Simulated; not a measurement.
# Li on Ag(111): change of the work function, part 2 of 4

Aim: the work function of Ag(111) at several coverages of Li (fcc site), and the dipole that each adsorbate carries.

Plane-wave DFT, PBE, built-in PAW.

So far, work function, upper face (eV): step 2 (the clean slab) 4.47.

## (3) The covered slab, k-mesh 4×4×1, coverage 0.111 ML

System of this step: Li/Ag(111). The cell holds 37 atoms: 36 Ag and 1 Li. Its edges and angles: a = 8.676 Å, b = 8.676 Å, c = 27.424 Å, α = 90.0°, β = 90.0°, γ = 60.0°. Vacuum lies along c.

The clean slab as it ended is repeated in the plane and the adsorbate is set on one face; the cell's size fixes the coverage, and the k-mesh shrinks with it to keep the sampling density about even. Adsorbate and upper layers relax, since the dipole depends on the height.

Contents of input.yaml:

```yaml
crystal:
  lattice:
    - [8.6762002052, 1.0e-10, 0.0]
    - [4.3381001025, 7.5138097861, 0.0]
    - [0.0, 0.0, 27.4237100291]
  atoms:
    - { symbol: Ag, position: [0.0, 0.0, 0.3281831667] }
    - { symbol: Ag, position: [0.1111111111, 0.1111111111, 0.414289773] }
    - { symbol: Ag, position: [0.2222222222, 0.2222222222, 0.5013925181] }
    - { symbol: Ag, position: [0.0, 0.0, 0.5893163704] }
    - { symbol: Ag, position: [0.0, 0.3333333333, 0.3281831667] }
    - { symbol: Ag, position: [0.1111111111, 0.4444444444, 0.414289773] }
    - { symbol: Ag, position: [0.2222222222, 0.5555555556, 0.5013925181] }
    - { symbol: Ag, position: [0.0, 0.3333333333, 0.5893163704] }
    - { symbol: Ag, position: [0.0, 0.6666666667, 0.3281831667] }
    - { symbol: Ag, position: [0.1111111111, 0.7777777778, 0.414289773] }
    - { symbol: Ag, position: [0.2222222222, 0.8888888889, 0.5013925181] }
    - { symbol: Ag, position: [0.0, 0.6666666667, 0.5893163704] }
    - { symbol: Ag, position: [0.3333333333, 0.0, 0.3281831667] }
    - { symbol: Ag, position: [0.4444444444, 0.1111111111, 0.414289773] }
    - { symbol: Ag, position: [0.5555555556, 0.2222222222, 0.5013925181] }
    - { symbol: Ag, position: [0.3333333333, 0.0, 0.5893163704] }
    - { symbol: Ag, position: [0.3333333333, 0.3333333333, 0.3281831667] }
    - { symbol: Ag, position: [0.4444444444, 0.4444444444, 0.414289773] }
    - { symbol: Ag, position: [0.5555555556, 0.5555555556, 0.5013925181] }
    - { symbol: Ag, position: [0.3333333333, 0.3333333333, 0.5893163704] }
    - { symbol: Ag, position: [0.3333333333, 0.6666666667, 0.3281831667] }
    - { symbol: Ag, position: [0.4444444444, 0.7777777778, 0.414289773] }
    - { symbol: Ag, position: [0.5555555556, 0.8888888889, 0.5013925181] }
    - { symbol: Ag, position: [0.3333333333, 0.6666666667, 0.5893163704] }
    - { symbol: Ag, position: [0.6666666667, 0.0, 0.3281831667] }
    - { symbol: Ag, position: [0.7777777778, 0.1111111111, 0.414289773] }
    - { symbol: Ag, position: [0.8888888889, 0.2222222222, 0.5013925181] }
    - { symbol: Ag, position: [0.6666666667, 0.0, 0.5893163704] }
    - { symbol: Ag, position: [0.6666666667, 0.3333333333, 0.3281831667] }
    - { symbol: Ag, position: [0.7777777778, 0.4444444444, 0.414289773] }
    - { symbol: Ag, position: [0.8888888889, 0.5555555556, 0.5013925181] }
    - { symbol: Ag, position: [0.6666666667, 0.3333333333, 0.5893163704] }
    - { symbol: Ag, position: [0.6666666667, 0.6666666667, 0.3281831667] }
    - { symbol: Ag, position: [0.7777777778, 0.7777777778, 0.414289773] }
    - { symbol: Ag, position: [0.8888888889, 0.8888888889, 0.5013925181] }
    - { symbol: Ag, position: [0.6666666667, 0.6666666667, 0.5893163704] }
    - { symbol: Li, position: [0.1111111111, 0.1111111111, 0.6718168333] }
kpoints:
  mp_grid: { grid: [4, 4, 1] }
hamiltonian:
  xc: pbe
scf:
  occupations: { method: fermi_dirac, width: 0.1 }
  convergence: { dr2_threshold: 1.0e-08 }
efield:
  axis: 3
  dipole_correction: true
  ramp_position: 0.97
  ramp_width: 0.06
relax:
  f_tol: 0.02
  max_steps: 60
  constraints:
    - { sites: [0, 1, 4, 5, 8, 9, 12, 13, 16, 17, 20, 21, 24, 25, 28, 29, 32, 33] }
output:
  write_potential: true
  write_density: true
  volumetric_format: npy
```

The run is started by

```sh
dft run input.yaml --threads 4 --pin off --max-ram 16384MiB --backend cpu --events-out ev --progress --plain --runs-dir out
```

Numbers of over 12 decimals in the logs are rounded to 6 here.

The log of the run:

```text
[...]
Crystal: 37 atoms, lattice volume = 1787.788 Å³
Basis set: ecut = 420 eV, 34993 PW (Γ), exchange–correlation on 120×120×384 points (8 copies of the dense FFT grid, shifted against one another)
Bands: 413, of which v1, the nominal top of the filled ones, is band 344 counted from 1 (343 counted from 0)
Symmetry: 6 space group operations
[...]
k-points: 4 of 16 (time reversal used)
[...]
SCF iter   1: F=—  HF=-273458.865515 eV  |F-HF|=—  |Δ(HF+E_count)|=         —  Δρ=1.38e-3  dr2=2.54e-1  ethr=1.77e-3  p=0.504 e·Å  D=5.10e-2 V/Å  ΔV_dip=-1.40 eV  dr2_dipole=9.29e-5  V_vac-E_F(+/−)=2.95/4.35 eV  ⟨swp⟩=6.5  Hψ=6556  notcnv=0  defer=99
[...]
SCF iter  10: F=-273458.886207 eV  HF=-273458.886207 eV  |F-HF|=8.32e-9  |Δ(HF+E_count)|=   1.80e-8  Δρ=2.95e-7  dr2=1.87e-9  ethr=1.46e-12  p=0.540 e·Å  D=5.47e-2 V/Å  ΔV_dip=-1.50 eV  dr2_dipole=3.37e-10  V_vac-E_F(+/−)=2.87/4.37 eV  ⟨swp⟩=8.0  Hψ=9552  notcnv=0
SCF 1 converged in 10 iterations: F = -273458.886207 eV  dr2 = 1.87e-9
[...]
relax step   1: F+E_penalty+E_count = -273458.88620724 eV  Δ(F+E_penalty+E_count) = +0.000e0 eV  max|allowed force component| = 3.812e-1 eV/Å  Δτ_max = 0.0000 Å  (10 SCF iters, accepted)
[...]
SCF iter   9: F=-273458.925727 eV  HF=-273458.925727 eV  |F-HF|=1.78e-8  |Δ(HF+E_count)|=   4.30e-8  Δρ=3.77e-7  dr2=3.78e-9  ethr=1.46e-12  p=0.460 e·Å  D=4.66e-2 V/Å  ΔV_dip=-1.28 eV  dr2_dipole=3.04e-10  V_vac-E_F(+/−)=3.09/4.37 eV  ⟨swp⟩=8.0  Hψ=9554  notcnv=0
SCF 2 converged in 9 iterations: F = -273458.925727 eV  dr2 = 3.78e-9
relax step   2: F+E_penalty+E_count = -273458.92572743 eV  Δ(F+E_penalty+E_count) = -3.952e-2 eV  max|allowed force component| = 4.003e-2 eV/Å  Δτ_max = 0.1939 Å  (9 SCF iters, accepted)
SCF iter   1: F=—  HF=-273458.925206 eV  |F-HF|=—  |Δ(HF+E_count)|=         —  Δρ=2.04e-4  dr2=1.08e-3  ethr=1.44e-6  p=0.460 e·Å  D=4.66e-2 V/Å  ΔV_dip=-1.28 eV  dr2_dipole=1.99e-4  V_vac-E_F(+/−)=3.09/4.37 eV  ⟨swp⟩=5.2  Hψ=4336  notcnv=0  defer=139
[...]
SCF iter   7: F=-273458.926847 eV  HF=-273458.926847 eV  |F-HF|=2.68e-8  |Δ(HF+E_count)|=   5.66e-8  Δρ=4.92e-7  dr2=5.68e-9  ethr=1.46e-12  p=0.465 e·Å  D=4.70e-2 V/Å  ΔV_dip=-1.29 eV  dr2_dipole=1.23e-10  V_vac-E_F(+/−)=3.08/4.37 eV  ⟨swp⟩=6.5  Hψ=10419  notcnv=0
SCF 3 converged in 7 iterations: F = -273458.926847 eV  dr2 = 5.68e-9
relax step   3: F+E_penalty+E_count = -273458.92684677 eV  Δ(F+E_penalty+E_count) = -1.119e-3 eV  max|allowed force component| = 6.080e-3 eV/Å  Δτ_max = 0.0155 Å  (7 SCF iters, accepted)
NSCF: frozen V_eff on 4 k-points
[...]
WARN: The output density's exchange-correlation potential varies sharply where the density is thin. Do not read a vacuum level from v_tot or v_xc, or from such a field of the output density. On a cell that repeats whose density bears no net charge and no dipole along the vacuum's axis use v_es (v_loc + v_h of the components); under efield.dipole_correction with no amplitude use v_es + v_field, which holds any externa [...]
SCF converged after 7 iterations
Free energy (F): -273458.926847 eV
[...]
Internal energy: -273458.563268 eV  (E = F + TS)
E sigma→0 (E₀):  -273458.745058 eV
Entropy (-TS):   -0.363578 eV (-9.826 meV/atom)
Fermi energy:    3.618459 eV
Dipole field:    D = 0.047017 V/Å  (p = 0.464526 e·Å, saw-weighted, corrected)
Work function:   Φ+ = 3.0786 eV   Φ− = 4.3680 eV
[...]
--- Forces (eV/Å), atoms counted from 1 ---
  atom   1  Ag     0.00255045     0.00147250    -0.12457365
  atom   2  Ag     0.00000000    -0.00000000     0.09445488
  atom   3  Ag     0.00127203     0.00073441    -0.00608013
  atom   4  Ag    -0.00249301    -0.00143934     0.00274151
  atom   5  Ag     0.00000000    -0.00294500    -0.12457365
  atom   6  Ag     0.01521669     0.02102804     0.12423513
  atom   7  Ag    -0.00072179     0.00041673    -0.00044921
  atom   8  Ag    -0.00000000     0.00287868     0.00274151
  atom   9  Ag    -0.00157983     0.00091212    -0.12865500
  atom  10  Ag    -0.01060248    -0.02369206     0.12423513
  atom  11  Ag     0.00000000    -0.00146881    -0.00608013
  atom  12  Ag     0.00017143    -0.00009898     0.00295932
  atom  13  Ag    -0.00255045     0.00147250    -0.12457365
  atom  14  Ag     0.02581917     0.00266402     0.12423513
  atom  15  Ag     0.00000000    -0.00083346    -0.00044921
  atom  16  Ag     0.00249301    -0.00143934     0.00274151
  atom  17  Ag    -0.00135596    -0.00078287    -0.12061017
  atom  18  Ag     0.00000000    -0.00000000     0.16527486
  atom  19  Ag     0.00072179     0.00041673    -0.00044921
  atom  20  Ag     0.00062093     0.00035849     0.00499010
  atom  21  Ag    -0.00000000     0.00156573    -0.12061017
  atom  22  Ag     0.01060248    -0.02369206     0.12423513
  atom  23  Ag    -0.00202202     0.00116741    -0.00222544
  atom  24  Ag     0.00000000    -0.00071699     0.00499010
  atom  25  Ag     0.00000000    -0.00182424    -0.12865500
  atom  26  Ag    -0.02581917     0.00266402     0.12423513
  atom  27  Ag    -0.00127203     0.00073441    -0.00608013
  atom  28  Ag    -0.00000000     0.00019796     0.00295932
  atom  29  Ag     0.00135596    -0.00078287    -0.12061017
  atom  30  Ag    -0.01521669     0.02102804     0.12423513
  atom  31  Ag     0.00000000    -0.00233483    -0.00222544
  atom  32  Ag    -0.00062093     0.00035849     0.00499010
  atom  33  Ag     0.00157983     0.00091212    -0.12865500
  atom  34  Ag     0.00000000    -0.00000000     0.11160399
  atom  35  Ag     0.00202202     0.00116741    -0.00222544
  atom  36  Ag    -0.00017143    -0.00009898     0.00295932
  atom  37  Li    -0.00000000     0.00000000    -0.00108668
  max |Σ_I F_I| component: 5.02e-5 eV/Å
--- Band table (eV) ---
  k-point 0: bands = [... 340 lower, 2.2709, 2.9525, 2.9838, 2.9838, 3.0989, 3.0989, 3.1124, 3.5678, ... 65 higher]
  k-point 1: bands = [... 340 lower, 2.5592, 2.6626, 2.7112, 2.9657, 3.8396, 3.9244, 3.9725, 4.1466, ... 65 higher]
  k-point 2: bands = [... 340 lower, 3.3073, 3.3078, 3.3282, 3.6788, 3.9821, 3.9924, 3.9958, 4.0181, ... 65 higher]
  k-point 3: bands = [... 340 lower, 3.4731, 3.4845, 3.7111, 3.7462, 3.8144, 3.9135, 3.9891, 4.1217, ... 65 higher]
--- Relaxed structure (3 steps of the walk, 3 accepted, 0 SCFs on fresh bases) ---
  F+E_penalty+E_count = -273458.92684677 eV   max|allowed force component| = 6.080e-3 eV/Å
  atoms:
[...]
- { symbol: Ag, position: [0.111111, 0.111111, 0.414290] }
    - { symbol: Ag, position: [0.222463, 0.222463, 0.500830] }
    - { symbol: Ag, position: [-0.000509619, -0.000509619, 0.588629] }
    - { symbol: Ag, position: [1.1111112030448567e-11, 0.333333, 0.3281831667] }
    - { symbol: Ag, position: [0.111111, 0.444444, 0.414290] }
    - { symbol: Ag, position: [0.222545, 0.555394, 0.501944] }
    - { symbol: Ag, position: [-0.000509619, 0.334353, 0.588629] }
    - { symbol: Ag, position: [-2.2222168549745902e-11, 0.666667, 0.3281831667] }
    - { symbol: Ag, position: [0.111111, 0.777778, 0.414290] }
    - { symbol: Ag, position: [0.222463, 0.888407, 0.500830] }
    - { symbol: Ag, position: [-0.000131024, 0.666732, 0.589580] }
    - { symbol: Ag, position: [0.333333, 1.1111113280699718e-11, 0.3281831667] }
    - { symbol: Ag, position: [0.444444, 0.111111, 0.414290] }
    - { symbol: Ag, position: [0.555394, 0.222545, 0.501944] }
    - { symbol: Ag, position: [0.334353, -0.000509619, 0.588629] }
    - { symbol: Ag, position: [0.333333, 0.333333, 0.3281831667] }
    - { symbol: Ag, position: [0.444444, 0.444444, 0.414290] }
    - { symbol: Ag, position: [0.555394, 0.555394, 0.501944] }
    - { symbol: Ag, position: [0.332714, 0.332714, 0.590365] }
    - { symbol: Ag, position: [0.333333, 0.666667, 0.3281831667] }
    - { symbol: Ag, position: [0.444444, 0.777778, 0.414290] }
    - { symbol: Ag, position: [0.555767, 0.888783, 0.501229] }
    - { symbol: Ag, position: [0.332714, 0.667905, 0.590365] }
    - { symbol: Ag, position: [0.666667, -2.2222204306928896e-11, 0.3281831667] }
    - { symbol: Ag, position: [0.777778, 0.111111, 0.414290] }
    - { symbol: Ag, position: [0.888407, 0.222463, 0.500830] }
    - { symbol: Ag, position: [0.666732, -0.000131024, 0.589580] }
    - { symbol: Ag, position: [0.666667, 0.333333, 0.3281831667] }
    - { symbol: Ag, position: [0.777778, 0.444444, 0.414290] }
    - { symbol: Ag, position: [0.888783, 0.555767, 0.501229] }
    - { symbol: Ag, position: [0.667905, 0.332714, 0.590365] }
    - { symbol: Ag, position: [0.666667, 0.666667, 0.3281831667] }
    - { symbol: Ag, position: [0.777778, 0.777778, 0.414290] }
    - { symbol: Ag, position: [0.888783, 0.888783, 0.501229] }
    - { symbol: Ag, position: [0.666732, 0.666732, 0.589580] }
    - { symbol: Li, position: [0.111111, 0.111111, 0.664789] }
```

Wall time 9.5 min (4 threads of Arm Neoverse V1, shared host); peak memory 12 GiB; 29 min of CPU time.

Relaxation path:

| step | energy less that of the first step (eV) | largest force component (eV/Å) |
| --- | --- | --- |
| 1 | 0.0000 | 0.3812 |
| 2 | -0.0395 | 0.0400 |
| 3 | -0.0406 | 0.0061 |

The run keeps the 6 symmetry operations that it works with, so distortions that break them were not tested.

The atoms that moved most (Å):

| atom | dx | dy | dz | length |
| --- | --- | --- | --- | --- |
| Li37 | 0.000 | 0.000 | -0.193 | 0.193 |
| Ag20 | -0.008 | -0.005 | 0.029 | 0.030 |
| Ag24 | 0.000 | 0.009 | 0.029 | 0.030 |
| Ag32 | 0.008 | -0.005 | 0.029 | 0.030 |
| Ag16 | 0.007 | -0.004 | -0.019 | 0.020 |
| Ag4 | -0.007 | -0.004 | -0.019 | 0.020 |
| Ag8 | 0.000 | 0.008 | -0.019 | 0.020 |
| Ag11 | 0.000 | -0.004 | -0.015 | 0.016 |

The relaxed structure:

```
Ag Li
1.0
     8.67620    0.00000    0.00000
     4.33810    7.51381    0.00000
     0.00000    0.00000   27.42371
Ag Li
36 1
Cartesian
  0.0000 0.0000 9.0000
  1.4460 0.8349 11.3614
  2.8952 1.6715 13.7346
  -0.0066 -0.0038 16.1424
  1.4460 2.5046 9.0000
  2.8921 3.3395 11.3614
  4.3402 4.1731 13.7652
  1.4460 2.5123 16.1424
  2.8921 5.0092 9.0000
  4.3381 5.8441 11.3614
  5.7841 6.6753 13.7346
  2.8912 5.0097 16.1685
  2.8921 0.0000 9.0000
  4.3381 0.8349 11.3614
  5.7841 1.6722 13.7652
  2.8987 -0.0038 16.1424
  4.3381 2.5046 9.0000
  5.7841 3.3395 11.3614
  7.2281 4.1731 13.7652
  4.3300 2.4999 16.1900
  5.7841 5.0092 9.0000
  7.2302 5.8441 11.3614
  8.6776 6.6781 13.7456
  5.7841 5.0185 16.1900
  5.7841 0.0000 9.0000
  7.2302 0.8349 11.3614
  8.6731 1.6715 13.7346
  5.7841 -0.0010 16.1685
  7.2302 2.5046 9.0000
  8.6762 3.3395 11.3614
  10.1222 4.1759 13.7456
  7.2382 2.4999 16.1900
  8.6762 5.0092 9.0000
  10.1222 5.8441 11.3614
  11.5669 6.6781 13.7456
  8.6771 5.0097 16.1685
  1.4460 0.8349 18.2310
```

Numbers from this step:

```
energy at zero smearing        : -273458.7451 eV
work function, upper face      : 3.079 eV
work function, lower face      : 4.368 eV
dipole along the normal        : 0.4645 e·Å
step between the vacuum levels : -1.289 eV
```

Running mean over 2.361 Å of the planar mean; the ramp of the sawtooth is left out. The electron's electrostatic potential energy less the Fermi level by z:

z (Å), electron's electrostatic potential energy less the Fermi level (eV) and a bar from the least value:
```
      3.5       4.37 ##############################
      4.0       4.37 ##############################
      4.5       4.37 ##############################
      5.0       4.36 ##############################
      5.5       4.35 ##############################
      6.0       4.30 ##############################
      6.5       4.11 #############################
      7.0       3.42 ###########################
      7.5       1.13 #####################
      8.0      -2.32 ###########
      8.5      -4.99 ###
      9.0      -5.90 #
      9.5      -6.04 
     10.0      -6.07 
     10.5      -6.08 
     11.0      -6.09 
     11.5      -6.06 
     12.0      -5.95 
     12.5      -5.88 #
     13.0      -5.92 
     13.5      -6.01 
     14.0      -5.98 
     14.5      -5.77 #
     15.0      -5.67 #
     15.5      -5.79 #
     16.0      -5.92 
     16.5      -5.52 ##
     17.0      -3.70 #######
     17.5      -0.62 ################
     18.0       1.92 #######################
     18.5       2.75 #########################
     19.0       2.87 ##########################
     19.5       2.96 ##########################
     20.0       3.04 ##########################
     20.5       3.06 ##########################
     21.0       3.07 ##########################
     21.5       3.08 ##########################
     22.0       3.08 ##########################
     22.5       3.08 ##########################
     23.0       3.08 ##########################
     23.5       3.08 ##########################
     24.0       3.08 ##########################
```

The relaxation took 3 steps and lowered the energy by 0.041 eV; the largest force on the free atoms ends at 0.0061 eV/Å.

The covered face has 3.08 eV, -1.39 eV against the clean one; the bare back face has moved by -0.08 eV, a measure of how thin the slab is.

[end of part 2 of 4]

[Logs are printed without paths, hosts, clocks, repeated set-up lines and the standing remarks that a program may print on its own settings, such as how far it seeks lower states.]

[Hosts, paths, dates, database ids (printed as entryN), source tags and the programs' standing remarks are cut or masked in the printed files.]

[Maps of the electrostatic potential energy from the program leave out the sawtooth potential of an applied field or a dipole correction, so their vacuum need not be flat; planar profiles and work functions include it.]
